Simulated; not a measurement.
# Barriers and T(E) in SiC/TaC, part 4 of 5

Aim: where the metal's Fermi level sits in the semiconductor's gap in SiC/TaC, and what the stack passes. The semiconductor is SiC zinc blende(111), undoped, with its far face capped by hydrogen, and the metal is TaC rock salt(111), in direct contact. After relaxation the nearest pair at the metal is C–Si at 2.35 Å, at a slant. The common net has a side of 3.097 Å, which strains the semiconductor by +0.0 % and the metal by -2.2 %, against typed lattice constants near PBE's. The first steps treat the bulk crystals alone.

PBE DFT, plane waves, PAW files (the session's first sound run).

So far. Step 4 (Relaxing the interfaces): The largest force component on a free atom ends at 0.014 eV/Å. The work functions of the outer faces are 3.78 and 7.05 eV. Step 5 (T(E) from the semiconductor into the metal, atomic …): The semiconductor's channels close between -0.35 and +1.05 eV. In the worse lead the potential repeats within 33 meV, which the program flags as too much for a lead, so a field runs through the lead, as a polar stacking gives, or the lead is short.

### 6. The contact's transmission, atomic planes in the barrier 10, gap between the electrodes 14.27 Å

Level of this step: PBE DFT, plane waves, PAW files; ballistic transmission by layer matching between semi-infinite leads.

System of this step: SiC/TaC. The cell holds 50 atoms: 25 C, 15 Si, 9 Ta and 1 H. Its edges and angles: a = 3.097 Å, b = 3.097 Å, c = 90.268 Å, α = 90.0°, β = 90.0°, γ = 120.0°. Regions: left electrode, 20 atoms (10 C and 10 Si); barrier, 10 atoms (5 C and 5 Si); right electrode, 19 atoms (10 C and 9 Ta). Vacuum lies along c.

More semiconductor under the metal, by copies of a relaxed pair of planes.

Input file input.yaml:

```yaml
crystal:
  lattice:
    - [3.097, 0.0, 0.0]
    - [-1.5485, 2.6820806755, 0.0]
    - [0.0, 0.0, 90.2683957158]
  atoms:
    - { symbol: C, position: [0.66666667, 0.33333333, 0.1672789228] }
    - { symbol: Si, position: [0.0, 0.0, 0.174281477] }
    - { symbol: C, position: [0.0, 0.0, 0.195291744] }
    - { symbol: Si, position: [0.33333333, 0.66666667, 0.2022942983] }
    - { symbol: C, position: [0.33333333, 0.66666667, 0.2233045653] }
    - { symbol: Si, position: [0.66666667, 0.33333333, 0.2303071195] }
    - { symbol: C, position: [0.66666667, 0.33333333, 0.2513173865] }
    - { symbol: Si, position: [0.0, 0.0, 0.2583199407] }
    - { symbol: C, position: [0.0, 0.0, 0.2793302077] }
    - { symbol: Si, position: [0.33333333, 0.66666667, 0.2863327619] }
    - { symbol: C, position: [0.33333333, 0.66666667, 0.3073430289] }
    - { symbol: Si, position: [0.66666667, 0.33333333, 0.3143455831] }
    - { symbol: C, position: [0.66666667, 0.33333333, 0.3353558501] }
    - { symbol: Si, position: [0.0, 0.0, 0.3423584043] }
    - { symbol: C, position: [0.0, 0.0, 0.3633686713] }
    - { symbol: Si, position: [0.33333333, 0.66666667, 0.3703712256] }
    - { symbol: C, position: [0.33333333, 0.66666667, 0.3913814926] }
    - { symbol: Si, position: [0.66666667, 0.33333333, 0.3983840468] }
    - { symbol: C, position: [0.66666667, 0.33333333, 0.4193784605] }
    - { symbol: Si, position: [0.0, 0.0, 0.4263992852] }
    - { symbol: C, position: [0.0, 0.0, 0.4473895038] }
    - { symbol: Si, position: [0.33333333, 0.66666667, 0.4544262912] }
    - { symbol: C, position: [0.33333333, 0.66666667, 0.4754045644] }
    - { symbol: Si, position: [0.66666667, 0.33333333, 0.4825109188] }
    - { symbol: C, position: [0.66666667, 0.33333333, 0.5034377391] }
    - { symbol: Si, position: [0.0, 0.0, 0.5105440935] }
    - { symbol: C, position: [0.0, 0.0, 0.5314709138] }
    - { symbol: Si, position: [0.33333333, 0.66666667, 0.5385772682] }
    - { symbol: C, position: [0.33333333, 0.66666667, 0.5595040885] }
    - { symbol: Si, position: [0.66666667, 0.33333333, 0.5675900157] }
    - { symbol: C, position: [0.0, 0.0, 0.5844388153] }
    - { symbol: Ta, position: [0.33333333, 0.66666667, 0.5980472933] }
    - { symbol: C, position: [0.66666667, 0.33333333, 0.6122885533] }
    - { symbol: Ta, position: [0.0, 0.0, 0.6268272037] }
    - { symbol: C, position: [0.33333333, 0.66666667, 0.641365854] }
    - { symbol: Ta, position: [0.66666667, 0.33333333, 0.6559045044] }
    - { symbol: C, position: [0.0, 0.0, 0.6704431547] }
    - { symbol: Ta, position: [0.33333333, 0.66666667, 0.6849818051] }
    - { symbol: C, position: [0.66666667, 0.33333333, 0.6995204554] }
    - { symbol: Ta, position: [0.0, 0.0, 0.7140591058] }
    - { symbol: C, position: [0.33333333, 0.66666667, 0.7285977561] }
    - { symbol: Ta, position: [0.66666667, 0.33333333, 0.7431364065] }
    - { symbol: C, position: [0.0, 0.0, 0.7576750569] }
    - { symbol: Ta, position: [0.33333333, 0.66666667, 0.7722137072] }
    - { symbol: C, position: [0.66666667, 0.33333333, 0.7867523576] }
    - { symbol: Ta, position: [0.0, 0.0, 0.8012910079] }
    - { symbol: C, position: [0.33333333, 0.66666667, 0.8158296583] }
    - { symbol: Ta, position: [0.66666667, 0.33333333, 0.8303683086] }
    - { symbol: C, position: [0.0, 0.0, 0.844906959] }
    - { symbol: H, position: [0.66666667, 0.33333333, 0.155093041] }
kpoints:
  mp_grid: { grid: [12, 12, 1] }
scf:
  occupations: { method: fermi_dirac, width: 0.1 }
  max_iter: 150
hamiltonian:
  xc: pbe
efield:
  axis: 3
  dipole_correction: true
output:
  transmission:
    kmesh: [18, 18]
    e_range: [-2.5, 2.5]
    de: 0.05
    leads: [[8, 10], [39, 41]]
  dos: { projected: true, e_range: [-6, 5], de: 0.05 }
  write_potential: true
  write_density: true
  volumetric_format: npy
```

On the command line:

```console
$ dft run input.yaml --threads 4 --pin off --max-ram 12288MiB --backend cpu --events-out ev --progress --plain --runs-dir out
```

Numbers of over 12 decimals in the logs are rounded to 6 here.

The program printed:

```text
[...]
Crystal: 50 atoms, lattice volume = 749.806 Å³
Basis set: ecut = 420 eV, 14593 PW (Γ)
Bands: 189, of which v1, the nominal top of the filled ones, is band 139 counted from 1 (138 counted from 0)
Symmetry: 6 space group operations
[...]
k-points: 19 of 144 (time reversal used)
[...]
SCF iter   1: F=—  HF=-105228.025757 eV  |F-HF|=—  |Δ(HF+E_count)|=         —  Δρ=7.64e-3  dr2=2.93e1  ethr=1.77e-3  p=-0.163 e·Å  D=-3.94e-2 V/Å  ΔV_dip=3.56 eV  dr2_dipole=4.68e0  V_vac-E_F(+/−)=6.09/2.54 eV  ⟨swp⟩=10.5  Hψ=20683  notcnv=0  defer=261
[...]
SCF iter  22: F=-105227.760879 eV  HF=-105227.760879 eV  |F-HF|=1.96e-8  |Δ(HF+E_count)|=   9.82e-8  Δρ=1.27e-6  dr2=1.72e-8  ethr=3.60e-11  p=-0.133 e·Å  D=-3.22e-2 V/Å  ΔV_dip=2.91 eV  dr2_dipole=9.10e-9  V_vac-E_F(+/−)=6.67/3.76 eV  ⟨swp⟩=30.6  Hψ=19672  notcnv=0
SCF 1 converged in 22 iterations: F = -105227.760879 eV  dr2 = 1.72e-8
[...]
transmission: 230 of 2294 steps passed
transmission: 462 of 2294 steps passed
[...]
transmission: 2294 of 2294 steps passed
[...]
SCF converged after 22 iterations
Free energy (F): -105227.760879 eV
[...]
Internal energy: -105227.513789 eV  (E = F + TS)
E sigma→0 (E₀):  -105227.637334 eV
Entropy (-TS):   -0.247090 eV (-4.942 meV/atom)
Fermi energy:    7.805369 eV
Dipole field:    D = -0.032279 V/Å  (p = -0.133753 e·Å, saw-weighted, corrected)
Work function:   Φ+ = 6.6696 eV   Φ− = 3.7558 eV
[...]
--- Band table (eV; the first three rows and the last of 19) ---
  k-point 0: bands = [... 135 lower, 7.5101, 7.6591, 7.6591, 7.7810, 7.7834, 7.7834, 7.9888, 7.9888, ... 46 higher]
  k-point 1: bands = [... 135 lower, 7.4145, 7.4564, 7.6266, 7.8083, 7.8773, 8.0694, 8.1879, 8.4642, ... 46 higher]
  k-point 2: bands = [... 135 lower, 7.2192, 7.2545, 7.4445, 7.5704, 7.6775, 7.9192, 8.1957, 8.4338, ... 46 higher]
  k-point 18: bands = [... 135 lower, 7.1384, 8.6986, 8.7194, 8.7214, 8.9507, 9.0499, 9.0588, 9.2412, ... 46 higher]
--- Transmission ---
  basis      : 73 plane waves across, 62 finite elements along
  points     : 37, standing for a mesh of 18 x 18
[...]
channels       : 0.000000e0 a spin
[...]
slowest decay  : 0.1322 /Å at (0.0000, 0.0000)
[...]
channels       : 1.203704e0 a spin
[...]
slowest decay  : 0.3109 /Å at (0.3333, 0.3333)
  junction   : crystal 0 to crystal 1, 34.06 to 64.33 Å
    transmission   : 0.000000e0 a spin
[...]
```

Elapsed: 6.2 min, on 4 threads of Arm Neoverse V2, shared host; peak memory 4.7 GiB.

This step gave:

```
free energy                      : -105227.7609 eV
Fermi energy                     : 7.805 eV
potential step in the lower lead : 31.8 meV
work function, lower face        : 3.756 eV
dipole moment                    : -0.1338 e·Å
dipole field                     : -0.03228 V/Å
```

One spin. Transmission, zone mean against energy, zero at the Fermi level:

```
energy (eV)  transmission, zone mean
      -2.50                    0.250
      -2.35                    0.221
      -2.30                    0.222
      -2.25                    0.208
      -2.10                    0.131
      -1.95                    0.183
      -1.80                    0.241
      -1.70                    0.248
      -1.55                    0.286
      -1.45                    0.317
      -1.40                    0.316
      -1.30                    0.285
      -1.15                    0.225
      -1.00                    0.191
      -0.90                    0.171
      -0.75                    0.131
      -0.60                    0.116
      -0.45                   0.0663
      -0.35                  0.00115
      -0.20                        0
      -0.05                        0
       0.00                        0
       0.05                        0
       0.20                        0
       0.35                        0
       0.45                        0
       0.60                        0
       0.75                        0
       0.90                        0
       1.00                        0
       1.15                   6.2e-5
       1.30                   4.7e-4
       1.40                   8.3e-4
       1.55                  0.00177
       1.70                  0.00329
       1.80                  0.00494
       1.95                  0.00839
       2.10                   0.0181
       2.25                   0.0140
       2.35                   0.0239
       2.50                   0.0423
```

One spin. Table of open channels, zone mean by energy, zero at the Fermi level:

```
energy (eV)  lower lead  upper lead
      -2.50        1.69       0.519
      -2.35        1.63       0.426
      -2.25        1.67       0.407
      -2.10        1.61       0.259
      -1.95        1.56       0.333
      -1.80        1.41       0.380
      -1.70        1.35       0.395
      -1.55        1.28       0.608
      -1.40        1.10       0.645
      -1.30       0.972       0.682
      -1.15        0.75       0.824
      -1.00       0.583       0.880
      -0.90       0.472       0.861
      -0.75       0.380       0.972
      -0.60       0.287        1.06
      -0.45       0.120        1.06
      -0.35     0.00926        1.09
      -0.20           0        1.11
      -0.05           0        1.20
       0.00           0        1.20
       0.05           0        1.20
       0.20           0        1.28
       0.35           0        1.33
       0.45           0        1.37
       0.60           0        1.43
       0.75           0        1.43
       0.90           0        1.64
       1.00           0        1.65
       1.15     0.00926        1.77
       1.30      0.0648        1.78
       1.40      0.0648        1.84
       1.55       0.120        1.64
       1.70       0.139        1.73
       1.80       0.176        1.86
       1.95       0.176        1.82
       2.10       0.231        2.14
       2.25       0.306        2.12
       2.35       0.306        2.21
       2.50       0.343        2.18
```

Projected DOS an atom over height of the atomic layer and energy from the Fermi level. Layers: H C Si C Si C Si C Si C Si C Si C Si C Si C Si C Si C Si C Si C Si C Si C Si C Ta C Ta C Ta C Ta C Ta C Ta C Ta C Ta C Ta C; projections on atoms miss part of the total, and the computed bands can run out at the top of the range; a column is the mean of 4 neighbouring layers, the last of those left over.

Ten even steps from '0' (0.00 states/eV) to '9' (1.60 states/eV), each cell a mean:
```
1111221132226
1211111154444
0000000145553
0100000145443
0000000144454
0000000044433
0000000022322
0000000022222
0000000022222
0000000011123
0000000111115
0011111311114
1222222421115
2333332210002
2333333210112
3333333211115
2333333211111
2332222222222
2222222254453
2222221299992
2222222245651
1111111122220
```
Columns: height of the atomic layer (Å) from 15.6 to 75.6 (not evenly spaced); rows upwards: energy from the Fermi level (eV) from -6 to 5.

The semiconductor's channels close between -0.35 and +1.05 eV. In the worse lead the potential repeats within 32 meV, which the program flags as too much for a lead, so a field runs through the lead, as a polar stacking gives, or the lead is short.

### 7. The contact's transmission, atomic planes in the barrier 14, gap between the electrodes 19.33 Å

System of this step: SiC/TaC. The cell holds 54 atoms: 27 C, 17 Si, 9 Ta and 1 H. Its edges and angles: a = 3.097 Å, b = 3.097 Å, c = 95.329 Å, α = 90.0°, β = 90.0°, γ = 120.0°. Regions: left electrode, 20 atoms (10 C and 10 Si); barrier, 14 atoms (7 C and 7 Si); right electrode, 19 atoms (10 C and 9 Ta). Vacuum lies along c.

More semiconductor under the metal, by copies of a relaxed pair of planes.

Input file input.yaml:

```yaml
crystal:
  lattice:
    - [3.097, 0.0, 0.0]
    - [-1.5485, 2.6820806755, 0.0]
    - [0.0, 0.0, 95.3294151263]
  atoms:
    - { symbol: C, position: [0.66666667, 0.33333333, 0.1583981186] }
    - { symbol: Si, position: [0.0, 0.0, 0.1650289086] }
    - { symbol: C, position: [0.0, 0.0, 0.1849237448] }
    - { symbol: Si, position: [0.33333333, 0.66666667, 0.1915545348] }
    - { symbol: C, position: [0.33333333, 0.66666667, 0.211449371] }
    - { symbol: Si, position: [0.66666667, 0.33333333, 0.218080161] }
    - { symbol: C, position: [0.66666667, 0.33333333, 0.2379749971] }
    - { symbol: Si, position: [0.0, 0.0, 0.2446057872] }
    - { symbol: C, position: [0.0, 0.0, 0.2645006233] }
    - { symbol: Si, position: [0.33333333, 0.66666667, 0.2711314134] }
    - { symbol: C, position: [0.33333333, 0.66666667, 0.2910262495] }
    - { symbol: Si, position: [0.66666667, 0.33333333, 0.2976570396] }
    - { symbol: C, position: [0.66666667, 0.33333333, 0.3175518757] }
    - { symbol: Si, position: [0.0, 0.0, 0.3241826657] }
    - { symbol: C, position: [0.0, 0.0, 0.3440775019] }
    - { symbol: Si, position: [0.33333333, 0.66666667, 0.3507082919] }
    - { symbol: C, position: [0.33333333, 0.66666667, 0.3706031281] }
    - { symbol: Si, position: [0.66666667, 0.33333333, 0.3772339181] }
    - { symbol: C, position: [0.66666667, 0.33333333, 0.3971137426] }
    - { symbol: Si, position: [0.0, 0.0, 0.4037618332] }
    - { symbol: C, position: [0.0, 0.0, 0.4236376854] }
    - { symbol: Si, position: [0.33333333, 0.66666667, 0.4303008911] }
    - { symbol: C, position: [0.33333333, 0.66666667, 0.450165432] }
    - { symbol: Si, position: [0.66666667, 0.33333333, 0.4568945115] }
    - { symbol: C, position: [0.66666667, 0.33333333, 0.4767103311] }
    - { symbol: Si, position: [0.0, 0.0, 0.4834394106] }
    - { symbol: C, position: [0.0, 0.0, 0.5032552302] }
    - { symbol: Si, position: [0.33333333, 0.66666667, 0.5099843097] }
    - { symbol: C, position: [0.33333333, 0.66666667, 0.5298001293] }
    - { symbol: Si, position: [0.66666667, 0.33333333, 0.5365292088] }
    - { symbol: C, position: [0.66666667, 0.33333333, 0.5563450284] }
    - { symbol: Si, position: [0.0, 0.0, 0.5630741079] }
    - { symbol: C, position: [0.0, 0.0, 0.5828899275] }
    - { symbol: Si, position: [0.33333333, 0.66666667, 0.5905465745] }
    - { symbol: C, position: [0.66666667, 0.33333333, 0.6065008747] }
    - { symbol: Ta, position: [0.0, 0.0, 0.6193868814] }
    - { symbol: C, position: [0.33333333, 0.66666667, 0.6328720758] }
    - { symbol: Ta, position: [0.66666667, 0.33333333, 0.6466388721] }
    - { symbol: C, position: [0.0, 0.0, 0.6604056685] }
    - { symbol: Ta, position: [0.33333333, 0.66666667, 0.6741724648] }
    - { symbol: C, position: [0.66666667, 0.33333333, 0.6879392611] }
    - { symbol: Ta, position: [0.0, 0.0, 0.7017060575] }
    - { symbol: C, position: [0.33333333, 0.66666667, 0.7154728538] }
    - { symbol: Ta, position: [0.66666667, 0.33333333, 0.7292396502] }
    - { symbol: C, position: [0.0, 0.0, 0.7430064465] }
    - { symbol: Ta, position: [0.33333333, 0.66666667, 0.7567732428] }
    - { symbol: C, position: [0.66666667, 0.33333333, 0.7705400392] }
    - { symbol: Ta, position: [0.0, 0.0, 0.7843068355] }
    - { symbol: C, position: [0.33333333, 0.66666667, 0.7980736319] }
    - { symbol: Ta, position: [0.66666667, 0.33333333, 0.8118404282] }
    - { symbol: C, position: [0.0, 0.0, 0.8256072245] }
    - { symbol: Ta, position: [0.33333333, 0.66666667, 0.8393740209] }
    - { symbol: C, position: [0.66666667, 0.33333333, 0.8531408172] }
    - { symbol: H, position: [0.66666667, 0.33333333, 0.1468591828] }
kpoints:
  mp_grid: { grid: [12, 12, 1] }
scf:
  occupations: { method: fermi_dirac, width: 0.1 }
  max_iter: 150
hamiltonian:
  xc: pbe
efield:
  axis: 3
  dipole_correction: true
output:
  transmission:
    kmesh: [18, 18]
    e_range: [-2.5, 2.5]
    de: 0.05
    leads: [[8, 10], [43, 45]]
  dos: { projected: true, e_range: [-6, 5], de: 0.05 }
  write_potential: true
  write_density: true
  volumetric_format: npy
```

The program printed:

```text
[...]
Crystal: 54 atoms, lattice volume = 791.845 Å³
Basis set: ecut = 420 eV, 15403 PW (Γ)
Bands: 201, of which v1, the nominal top of the filled ones, is band 147 counted from 1 (146 counted from 0)
Symmetry: 6 space group operations
[...]
k-points: 19 of 144 (time reversal used)
[...]
slowest decay  : 0.1300 /Å at (0.0000, 0.0000)
  crystal 1  : C1Ta1, at the sites [43, 45], period 2.6248 Å, over 22.31 Å; its Hamiltonian steps by up to 19.9 meV
[...]
channels       : 1.203704e0 a spin
[...]
slowest decay  : 0.3105 /Å at (0.3333, 0.3333)
  junction   : crystal 0 to crystal 1, 36.59 to 69.64 Å
    transmission   : 0.000000e0 a spin
[...]
[key lines of the parts left out:]
SCF converged after 27 iterations
Free energy (F): -107002.081336 eV
Fermi energy:    7.903994 eV
Dipole field:    D = -0.030734 V/Å  (p = -0.134492 e·Å, saw-weighted, corrected)
Work function:   Φ+ = 6.6740 eV   Φ− = 3.7441 eV
```

Elapsed: 8.4 min, on 4 threads; peak memory 5.2 GiB; 33 min of CPU time.

The semiconductor's channels close between -0.35 and +1.05 eV. In the worse lead the potential repeats within 33 meV, which the program flags as too much for a lead, so a field runs through the lead, as a polar stacking gives, or the lead is short.

### 8. Side by side

Times are for 4 threads of Arm Neoverse V2, shared host. Results by setting:

```
no.  gap between the electrodes (Å)  potential step in the lower lead (meV)     time  memory (GiB)
  1                            9.21                                      33  5.3 min           4.2
  2                           14.27                                    31.8  6.2 min           4.7
  3                           19.33                                    32.9  8.4 min           5.2
```

The runs together. Transmission, zone mean against energy, zero at the Fermi level:

```
energy (eV)     9.21    14.27    19.33
     -2.400    0.196    0.196    0.196
     -2.300    0.223    0.222    0.221
     -2.200    0.183    0.182    0.182
     -2.000    0.186    0.186    0.186
     -1.800    0.243    0.241    0.239
     -1.600    0.275    0.271    0.282
     -1.450    0.321    0.317    0.319
     -1.400    0.278    0.316    0.318
     -1.200    0.232    0.233    0.248
     -1.000    0.169    0.191    0.242
     -0.800    0.151    0.165    0.183
     -0.600    0.120    0.116    0.127
     -0.400   0.0276   0.0362   0.0333
     -0.200        0        0        0
      0.000        0        0        0
      0.200        0        0        0
      0.400        0        0        0
      0.600        0        0        0
      0.800        0        0        0
      1.000        0        0        0
      1.200   2.1e-4   1.6e-4   1.4e-4
      1.400   9.5e-4   8.3e-4   9.2e-4
      1.600  0.00230  0.00219  0.00244
      1.800  0.00500  0.00494  0.00539
      2.000  0.00925  0.00965   0.0101
      2.200   0.0141   0.0137   0.0141
      2.400   0.0311   0.0312   0.0338
```

[end of part 4 of 5]

[Logs are printed without paths, hosts, clocks, repeated set-up lines and the standing remarks that a program may print on its own settings, such as how far it seeks lower states.]

[Hosts, paths, dates, database ids (printed as entryN), source tags and the programs' standing remarks are cut or masked in the printed files.]
